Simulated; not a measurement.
## 1T-TaS2 monolayer in a perpendicular field

What dipole does a perpendicular field induce in the 1T-TaS2 monolayer? A positive field points along +c.

Calculated with an electronic-structure code; plane-wave DFT, PBE-D3(BJ), built-in PAW.

## (1) Starting point

The cell holds 3 atoms: 2 S and 1 Ta. Its edges and angles: a = 3.340 Å, b = 3.340 Å, c = 37.988 Å, α = 90.0°, β = 90.0°, γ = 120.0°. Vacuum lies along c.

## (2) Relaxing the slab

The starting cell is a guess, so the in-plane lattice and the atoms are relaxed first, with the slab cut off from its images along the normal.

File input.yaml:

```yaml
crystal:
  lattice:
    - [3.34, 0.0, 0.0]
    - [-1.67, 2.8925248486, 0.0]
    - [0.0, 0.0, 37.9879602423]
  atoms:
    - { symbol: S, position: [0.6666666667, 0.3333333333, 0.4540912408] }
    - { symbol: Ta, position: [0.0, 0.0, 0.5], spin: 1.0 }
    - { symbol: S, position: [0.3333333333, 0.6666666667, 0.5459087592] }
  periodic: [true, true, false]
magnetization:
  spin_polarized: true
kpoints:
  mp_grid: { grid: [12, 12, 1] }
hamiltonian:
  xc: pbe
  dispersion: d3bj
scf:
  occupations: { method: fermi_dirac, width: 0.05 }
  convergence: { dr2_threshold: 1.0e-09 }
relax:
  f_tol: 0.004
  max_steps: 90
  cell: {}
output:
  write_potential: true
  write_density: true
  volumetric_format: npy
```

Started as:

```sh
dft run input.yaml --threads 4 --pin off --max-ram 6144MiB --backend cpu --events-out ev --progress --plain --runs-dir out
```

Numbers of over 12 decimals in the logs are rounded to 6 here.

The program printed:

```text
Warning: relax.cell: scf.convergence.dr2_threshold = 1e-9 eV is looser than the 1.64903054702e-10 eV advised for a relaxation that steers and ends on the stress (1e-10 eV for each atom of the cell: 3, times the square of relax.cell.stress_2d_tol = 0.05 N/m over 13.5 Å (the atoms' height at the walk's start and 5 Å past either face), 3.707e-2 GPa, over a crystal's default 0.05). What an SCF threshold leaves in a stress goes as its square root, and in the free energy as the threshold itself, and one threshold admits the most on a small cell: [figures from the program's tests cut] Set scf.convergence.dr2_threshold to 1.64903054702e-10 eV or tighter. [rest of the remark cut]
Engine: dft, x86_64-unknown-linux-gnu
Pseudopotentials: kind: paw
Pseudopotential: S, paw, valence charge 6, recommended cutoff 420 eV (normal), S.paw
Pseudopotential: Ta, paw, valence charge 13, recommended cutoff 420 eV (normal), Ta.paw
Functional definition: PBE
  parameter kappa = 0.804
  parameter beta = 0.066725
  exchange = pbe_x(kappa = kappa, mu = beta*pi^2/3)
  correlation = pbe_c(beta = beta)
Crystal: 3 atoms, lattice volume = 367.003 Å³
Basis set: ecut = 420 eV, 7291 PW (Γ), exchange–correlation on 48×48×512 points (8 copies of the dense FFT grid, shifted against one another)
Bands: 17, of which v1, the nominal top of the filled ones, is band 13 counted from 1 (12 counted from 0)
Symmetry: 12 space group operations
Space group: P-3m1 (ITA 164), of the structure as read, at distance tolerance 7.2e-5 Å
Magnetic group: BNS 164.85 (UNI 1315), of the structure as read, at distance tolerance 7.2e-5 Å
k-points: 19 of 144
Non-local potential: S, projectors of the file, l = 0: 2, l = 1: 2, l = 2: 2
Non-local potential: Ta, projectors of the file, l = 0: 3, l = 1: 2, l = 2: 2, l = 3: 1
PAW form: soft (Blöchl's): semilocal exchange-correlation on the pseudo side does not see the compensation charge
PAW one-centre angular grid: S, 110 points (default); XC on 64 Gauss nodes
PAW one-centre angular grid: Ta, 590 points (default); XC on 64 Gauss nodes
Initial density: superposition of atomic densities (neutral atoms: chi_scale 0, normalization atom)
Starting moments: Σ|m| = 1 μB on 1 of 3 sites
Initial wavefunctions: pseudopotential atomic-orbital guess
Functional: x = pbe(κ = 0.804, μ = 0.219515), c = pbe(β = 0.066725)
SCF iter   1: F=—  HF=-11740.233986 eV  |F-HF|=—  |Δ(HF+E_count)|=         —  Δρ=1.15e-2 (↑1.15e-2 ↓8.74e-3)  dr2=2.14e0  dr2_m=4.38e-2  M=0.451 μB ∫|m|=0.600 μB  β_m=0.30  ethr=3.10e-3  ⟨swp⟩=15.3  Hψ=6165  notcnv=0
Mixer restart at iter 1: flushing history
preconditioner: auto → Resta (q_TF=auto, 1.744 Å⁻¹)  ε∞=1.9  [insulator: Δε(μ)=0.119 eV  Ē_g=8.463 eV  σ=0.050 eV  W_gap=0.51  n_scr=20 (ndim 8)  ℏωp=8.0 eV  f_vac=0.796  D(μ)=1.13/eV (n_scr^D=8)  ε∞_Penn≈1.9  vacuum switching on, ρ_ref=5.2e-3 e/Å³]
spin=Collinear: Resta preconditioning applied to the charge; magnetization (m = ρ↑ − ρ↓) channel mixes plain (no charge-response kernel on spin).
SCF iter   2: F=—  HF=-11739.808377 eV  |F-HF|=—  |Δ(HF+E_count)|=   4.26e-1  Δρ=6.06e-3 (↑6.06e-3 ↓5.14e-3)  dr2=4.19e-1  dr2_m=2.48e-2  M=0.389 μB ∫|m|=0.556 μB  β_m=0.38  ethr=3.10e-3  ⟨swp⟩=4.7  Hψ=1860  notcnv=0  defer=1
SCF iter   3: F=—  HF=-11739.731849 eV  |F-HF|=—  |Δ(HF+E_count)|=   7.65e-2  Δρ=3.40e-3 (↑3.40e-3 ↓2.66e-3)  dr2=6.72e-2  dr2_m=1.07e-2  M=0.336 μB ∫|m|=0.486 μB  β_m=0.46  ethr=1.68e-3  ⟨swp⟩=3.3  Hψ=1338  notcnv=0  defer=1
SCF iter   4: F=—  HF=-11739.777536 eV  |F-HF|=—  |Δ(HF+E_count)|=         —  Δρ=2.35e-3 (↑1.94e-3 ↓2.35e-3)  dr2=1.13e-2  dr2_m=1.26e-2  M=0.162 μB ∫|m|=0.249 μB  β_m=0.46  ethr=2.69e-4  ⟨swp⟩=3.6  Hψ=1596  notcnv=0  defer=1
SCF iter   5: F=—  HF=-11739.779883 eV  |F-HF|=—  |Δ(HF+E_count)|=   2.35e-3  Δρ=1.36e-3 (↑1.23e-3 ↓1.36e-3)  dr2=1.69e-3  dr2_m=5.19e-3  M=0.133 μB ∫|m|=0.199 μB  β_m=0.73  ethr=4.51e-5  ⟨swp⟩=2.8  Hψ=1226  notcnv=0  defer=1
SCF iter   6: F=—  HF=-11739.782121 eV  |F-HF|=—  |Δ(HF+E_count)|=   2.24e-3  Δρ=3.85e-4 (↑3.81e-4 ↓3.85e-4)  dr2=3.63e-4  dr2_m=4.58e-4  M=0.068 μB ∫|m|=0.096 μB  β_m=0.87  ethr=6.77e-6  ⟨swp⟩=3.4  Hψ=1648  notcnv=0  defer=1
SCF iter   7: F=—  HF=-11739.782839 eV  |F-HF|=—  |Δ(HF+E_count)|=   7.18e-4  Δρ=1.31e-4 (↑1.30e-4 ↓1.31e-4)  dr2=2.75e-5  dr2_m=5.22e-5  M=0.024 μB ∫|m|=0.031 μB  β_m=0.89  ethr=1.45e-6  ⟨swp⟩=3.4  Hψ=1563  notcnv=0  defer=1
SCF iter   8: F=—  HF=-11739.782914 eV  |F-HF|=—  |Δ(HF+E_count)|=   7.48e-5  Δρ=4.09e-5 (↑4.09e-5 ↓3.88e-5)  dr2=9.71e-7  dr2_m=5.08e-6  M=0.007 μB ∫|m|=0.008 μB  β_m=0.95  ethr=1.10e-7  ⟨swp⟩=3.8  Hψ=1622  notcnv=0  defer=1
SCF iter   9: F=—  HF=-11739.782924 eV  |F-HF|=—  |Δ(HF+E_count)|=   1.03e-5  Δρ=9.59e-6 (↑7.63e-6 ↓9.59e-6)  dr2=3.30e-7  dr2_m=2.33e-7  M=-0.000 μB ∫|m|=0.001 μB  β_m=0.97  ethr=3.88e-9  ⟨swp⟩=5.1  Hψ=2025  notcnv=0  defer=1
SCF iter  10: F=—  HF=-11739.782924 eV  |F-HF|=—  |Δ(HF+E_count)|=   2.71e-7  Δρ=1.74e-6 (↑1.74e-6 ↓9.41e-7)  dr2=1.27e-8  dr2_m=4.19e-9  M=0.000 μB ∫|m|=0.000 μB  β_m=0.99  ethr=1.32e-9  ⟨swp⟩=2.7  Hψ=1242  notcnv=0  defer=1
SCF iter  11: F=—  HF=-11739.782924 eV  |F-HF|=—  |Δ(HF+E_count)|=   3.68e-9  Δρ=4.08e-7 (↑4.08e-7 ↓3.52e-7)  dr2=5.42e-9  dr2_m=2.30e-10  M=0.000 μB ∫|m|=0.000 μB  β_m=0.89  ethr=5.07e-11  ⟨swp⟩=3.9  Hψ=1637  notcnv=0  defer=1
SCF iter  12: F=—  HF=-11739.782924 eV  |F-HF|=—  |Δ(HF+E_count)|=  2.13e-10  Δρ=8.56e-8 (↑7.96e-8 ↓8.56e-8)  dr2=1.73e-11  dr2_m=1.92e-11  M=0.000 μB ∫|m|=0.000 μB  β_m=0.87  ethr=2.17e-11  ⟨swp⟩=2.8  Hψ=1069  notcnv=0  defer=1
SCF iter  13: F=-11739.782924 eV  HF=-11739.782924 eV  |F-HF|=3.27e-11  |Δ(HF+E_count)|=  1.00e-10  Δρ=2.02e-8 (↑2.02e-8 ↓1.65e-8)  dr2=2.47e-12  dr2_m=7.97e-13  M=0.000 μB ∫|m|=0.000 μB  ethr=1.00e-12  ⟨swp⟩=7.9  Hψ=4681  notcnv=0
WARN: the starting moments were not kept: the SCF closed with an absolute magnetisation of 3.4e-6 μB, where they sum to 1 μB in size (1 site). That is at most 0.1 of that sum. Measured as dr2_m measures the in/out step, that magnetisation stands 1.8e-12 eV from none, at or under the dr2_threshold of 1.0e-9 eV: it is no larger than a step whose dr2_m would equal this threshold. The system may hold no moment; this SCF  [...]
SCF 1 converged in 13 iterations: F = -11739.782924 eV  dr2 = 2.47e-12
  greatest PAW one-centre occupation: 0.999 electrons in one spin orbital (limit 2), on the Ta atom at site 1 (counted from 0), in its partial waves of l = 0
[...]
SCF iter   6: F=—  HF=-11740.346059 eV  |F-HF|=—  |Δ(HF+E_count)|=   2.23e-7  Δρ=1.79e-6 (↑1.28e-6 ↓1.79e-6)  dr2=1.16e-8  dr2_m=6.23e-9  M=-0.000 μB ∫|m|=0.000 μB  β_m=0.77  ethr=4.71e-10  ⟨swp⟩=3.0  Hψ=1267  notcnv=0
SCF iter   7: F=—  HF=-11740.346059 eV  |F-HF|=—  |Δ(HF+E_count)|=   1.67e-9  Δρ=4.94e-7 (↑4.94e-7 ↓3.84e-7)  dr2=3.84e-10  dr2_m=6.15e-10  M=-0.000 μB ∫|m|=0.000 μB  β_m=0.78  ethr=4.62e-11  ⟨swp⟩=3.2  Hψ=1404  notcnv=0
SCF iter   8: F=-11740.346059 eV  HF=-11740.346059 eV  |F-HF|=2.20e-9  |Δ(HF+E_count)|=   3.32e-9  Δρ=1.26e-7 (↑1.26e-7 ↓9.78e-8)  dr2=1.13e-10  dr2_m=2.21e-11  M=-0.000 μB ∫|m|=0.000 μB  ethr=1.54e-12  ⟨swp⟩=8.4  Hψ=5205  notcnv=0
the starting moments were not kept: the SCF closed with an absolute magnetisation of 1.7e-5 μB, where they sum to 1 μB in size (1 site). That is at most 0.1 of that sum. Measured as dr2_m measures the in/out step, that magnetisation stands 3.6e-11 eV from none, at or under the dr2_threshold of 1.0e-9 eV: it is no larger than a step whose dr2_m would equal this threshold.
SCF 3 converged in 8 iterations: F = -11740.346059 eV  dr2 = 1.13e-10
relax step   3: F+E_penalty+E_count = -11740.34605869 eV  Δ(F+E_penalty+E_count) = -1.546e-3 eV  max|allowed force component| = 1.400e-2 eV/Å  Δτ_max = 0.0039 Å  P = +0.017 N/m  Ω = 367.897 Å³  energy of the carried Pulay correction = -1.922e-5 eV  fix = [c, alpha, beta]  reactions: c +0.000 N/m  (8 SCF iters, accepted)
[...]
relax step   4: F+E_penalty+E_count = -11740.34607622 eV  Δ(F+E_penalty+E_count) = -1.753e-5 eV  max|allowed force component| = 3.041e-3 eV/Å  Δτ_max = 0.0017 Å  P = +0.006 N/m  Ω = 368.206 Å³  energy of the carried Pulay correction = -2.584e-5 eV  fix = [c, alpha, beta]  reactions: c +0.000 N/m  (6 SCF iters, accepted)
Initial wavefunctions: pseudopotential atomic-orbital guess (no wavefunctions were taken with the density)
iter 1 solved again at ethr=1.48e-7 eV; its pass at ethr=3.10e-3 eV (dr2=3.70e-5 eV) is discarded
SCF iter   1: F=—  HF=-11740.345648 eV  |F-HF|=—  |Δ(HF+E_count)|=         —  Δρ=1.12e-5 (↑1.12e-5 ↓1.12e-5)  dr2=4.03e-8  dr2_m=9.53e-12  M=-0.000 μB ∫|m|=0.000 μB  β_m=0.65  ethr=1.48e-7  ⟨swp⟩=6.7  Hψ=9572  notcnv=0
preconditioner: auto → LDOS  [metal: Δε(μ)=0.062 eV  Ē_g=8.706 eV  σ=0.050 eV  W_gap=0.28  n_scr=18 (ndim 8)  ℏωp=8.0 eV  f_vac=0.813  D(μ)=1.64/eV (n_scr^D=10)]
spin=Collinear: LDOS preconditioning applied to the charge; magnetization (m = ρ↑ − ρ↓) channel mixes plain (no charge-response kernel on spin).
SCF iter   2: F=—  HF=-11740.346002 eV  |F-HF|=—  |Δ(HF+E_count)|=   3.54e-4  Δρ=3.92e-6 (↑3.92e-6 ↓3.92e-6)  dr2=6.02e-9  dr2_m=4.56e-12  M=-0.000 μB ∫|m|=0.000 μB  β_m=0.64  ethr=1.61e-10  ⟨swp⟩=4.1  Hψ=1820  notcnv=0
SCF iter   3: F=—  HF=-11740.346107 eV  |F-HF|=—  |Δ(HF+E_count)|=   1.05e-4  Δρ=3.65e-7 (↑3.65e-7 ↓3.65e-7)  dr2=4.82e-10  dr2_m=1.47e-12  M=-0.000 μB ∫|m|=0.000 μB  β_m=0.59  ethr=2.41e-11  ⟨swp⟩=4.7  Hψ=1499  notcnv=0
SCF iter   4: F=-11740.346111 eV  HF=-11740.346111 eV  |F-HF|=8.23e-8  |Δ(HF+E_count)|=   3.85e-6  Δρ=4.85e-8 (↑3.94e-8 ↓4.85e-8)  dr2=8.45e-11  dr2_m=4.67e-13  M=-0.000 μB ∫|m|=0.000 μB  ethr=1.93e-12  ⟨swp⟩=12.9  Hψ=5869  notcnv=0
the starting moments were not kept: the SCF closed with an absolute magnetisation of 2.6e-6 μB, where they sum to 1 μB in size (1 site). That is at most 0.1 of that sum. Measured as dr2_m measures the in/out step, that magnetisation stands 8.4e-13 eV from none, at or under the dr2_threshold of 1.0e-9 eV: it is no larger than a step whose dr2_m would equal this threshold.
SCF 5 converged in 4 iterations: F = -11740.346111 eV  dr2 = 8.45e-11
relax step   5: F+E_penalty+E_count = -11740.34611074 eV  Δ(F+E_penalty+E_count) = -3.452e-5 eV  max|allowed force component| = 3.034e-3 eV/Å  Δτ_max = 0.0000 Å  P = +0.008 N/m  Ω = 368.206 Å³  fix = [c, alpha, beta]  reactions: c +0.000 N/m  stress off target by 8.12e-3 N/m on what of the cell is left free  SCF on the basis re-selected at this cell (its energy is not comparable with the rows above)  (4 SCF iters)
basis re-selected at this cell: Δ(F+E_penalty+E_count) = -3.452e-5 eV, ΔP = +0.002 N/m vs the last step (what re-selecting the basis moved, of the pressure what is left beyond the Pulay correction that the steps carried, after the strain that the cell walked since its last selection, with what the two solves' SCF thresholds leave and, on support functions, any second-order correction that the steps lacked; it is no m [...]
WARN: The input density's exchange-correlation potential varies sharply where the density is thin. Do not read a vacuum level from v_tot or v_xc, or from such a field of the output density. On a cell that repeats whose density bears no net charge and no dipole along the vacuum's axis use v_es (v_loc + v_h of the components); under efield.dipole_correction with no amplitude use v_es + v_field, which holds any external [...]
SCF converged after 4 iterations
Magnetization: -0.0000 μB (12.5000 up, 12.5000 down)
Absolute magnetization: 0.0000 μB (∫|ρ↑−ρ↓|, with the PAW one-centre terms)
Spin contamination: 0.0000 ħ² per cell (⟨S²⟩ above its minimum at these occupations)
Per-site moments (μB) at R_I (Å): [(1.0499761061205628e-7, 1.019053), (-1.1333571857003553e-6, 1.019053), (1.0499761059593014e-7, 1.019053)]
Free energy (F): -11740.346111 eV
Harris-Foulkes:  -11740.346111 eV  (|F-HF|=8.23e-8)
Internal energy: -11740.332827 eV  (E = F + TS)
E sigma→0 (E₀):  -11740.339469 eV
Entropy (-TS):   -0.013284 eV (-4.428 meV/atom)
Fermi energy:    -5.027206 eV
--- Per-component energies (eV) ---
  E_band       = -576.984770
  E_kinetic    = 579.859455
  E_local      = -48381.165206  (includes V_loc(G=0)·N_el)
  E_nonlocal   = 71.104434
  E_hartree    = 23827.755762
  E_xc         = -413.062237
  E_vxc        = -379.381048  (∫ρ·V_xc dr)
  E_paw        = -9597.177883  (= ΣΔE_a)
  E_vpaw       = -122.915694  (= ΣTr[D̂ρ^β])
  E_aug_tail   = 0.000152  (compensation charges beyond the density's cutoff)
  E_ewald      = 22173.207477
  E_disp       = -0.854781  (pairwise vdW)
  E_smearing   = -0.013284  (= −TS)
  E_closure    = 0.000000  (closes the sum)
  Σ components = -11740.346111   (vs F -11740.346111, Δ=0.00e0)
--- Forces (eV/Å), atoms counted from 1 ---
  atom   1  S     -0.00000000    -0.00000000    -0.00303412
  atom   2  Ta     0.00000000     0.00000000     0.00000000
  atom   3  S      0.00000000     0.00000000     0.00303412
  max |Σ_I F_I| component: 2.31e-18 eV/Å
--- 2D stress c σ (N/m, compression-positive) ---
        0.008121      -0.000000      -0.000000
       -0.000000       0.008121       0.000000
       -0.000000       0.000000       0.000000
  P = ½ c Tr σ = 0.0081 N/m
--- Band table (eV; the first three rows and the last of 38) ---
  k-point 0 ↑: bands = [... 9 lower, -7.7253, -5.7552, -5.7552, -4.9030, -4.9030, -4.6992, -1.0474, -1.0474]
  k-point 1 ↑: bands = [... 9 lower, -7.4387, -6.5689, -6.1683, -4.8911, -4.4642, -4.3591, -1.3895, -1.0783]
  k-point 2 ↑: bands = [... 9 lower, -7.9038, -7.1259, -6.6997, -5.1610, -3.8734, -3.8592, -1.7389, -1.0778]
  k-point 18 ↓: bands = [... 9 lower, -8.6768, -8.6768, -8.5171, -3.5782, -3.4166, -3.4166, -0.6352, -0.6352]
  the weakly bound empty levels are not read free of the cell's end (no_gap_told)
--- Relaxed structure (4 steps of the walk, 4 accepted, 1 SCFs on fresh bases) ---
  F+E_penalty+E_count = -11740.34611074 eV   max|allowed force component| = 3.034e-3 eV/Å   (the final SCF, on the basis selected at the relaxed cell)
  cell:  # Å, volume = 368.2059 Å³
    - [3.345470, 0.0, 0]
    - [-1.672735, 2.897262, 0]
    - [0, 0, 37.9879602423]
  atoms:
    - { symbol: S, position: [0.666667, 0.333333, 0.459455] }
    - { symbol: Ta, position: [0, 0, 0.5] }
    - { symbol: S, position: [0.333333, 0.666667, 0.540545] }
```

Run time: 10 s. Hardware: 4 threads of AMD EPYC 9R45, shared host; peak memory 0.84 GiB; 37 s of CPU time.

Relaxation path:

```tsv
step	energy less that of the first step (eV)	largest force component (eV/Å)	volume (Å³)
1	0.0000	2.5856	367.00
2	-0.5616	0.0195	364.81
3	-0.5631	0.0140	367.90
4	-0.5632	0.0030	368.21
5*	-0.5632	0.0030	368.21
```

Relaxation steps marked * repeat the geometry before them on a plane-wave basis chosen anew for their cell, so energy and pressure can jump there.

The run keeps the 12 symmetry operations that it works with, so distortions that break them were not tested.

```tsv
cell as run	before	after	change
a (Å)	3.340	3.345	+0.2 %
b (Å)	3.340	3.345	+0.2 %
```

The atoms that moved most (Å, along periodic axes as changes of fractional coordinates times the final cell, across vacuum about the mean position):

```tsv
atom	dx	dy	dz	length
S1	0.000	0.000	0.204	0.204
S3	0.000	0.000	-0.204	0.204
```

Final coordinates:

```xyz
3
Lattice="3.3455 0.0000 0.0000 -1.6727 2.8973 0.0000 0.0000 0.0000 37.9880" Properties=species:S:1:pos:R:3
S     1.6727    0.9658   17.4537
Ta    0.0000    0.0000   18.9940
S     0.0000    1.9315   20.5342
```

This step gave:

- energy at zero smearing: -11740.3395 eV

The lattice constant a goes from 3.340 to 3.345 Å.

[end of part 1 of 3]

[Logs are printed without paths, hosts, clocks, repeated set-up lines and the standing remarks that a program may print on its own settings, such as how far it seeks lower states.]

[Hosts, paths, dates, database ids (printed as entryN), source tags and the programs' standing remarks are cut or masked in the printed files.]

[Maps of the electrostatic potential energy from the program leave out the sawtooth potential of an applied field or a dipole correction, so their vacuum need not be flat; planar profiles and work functions include it.]
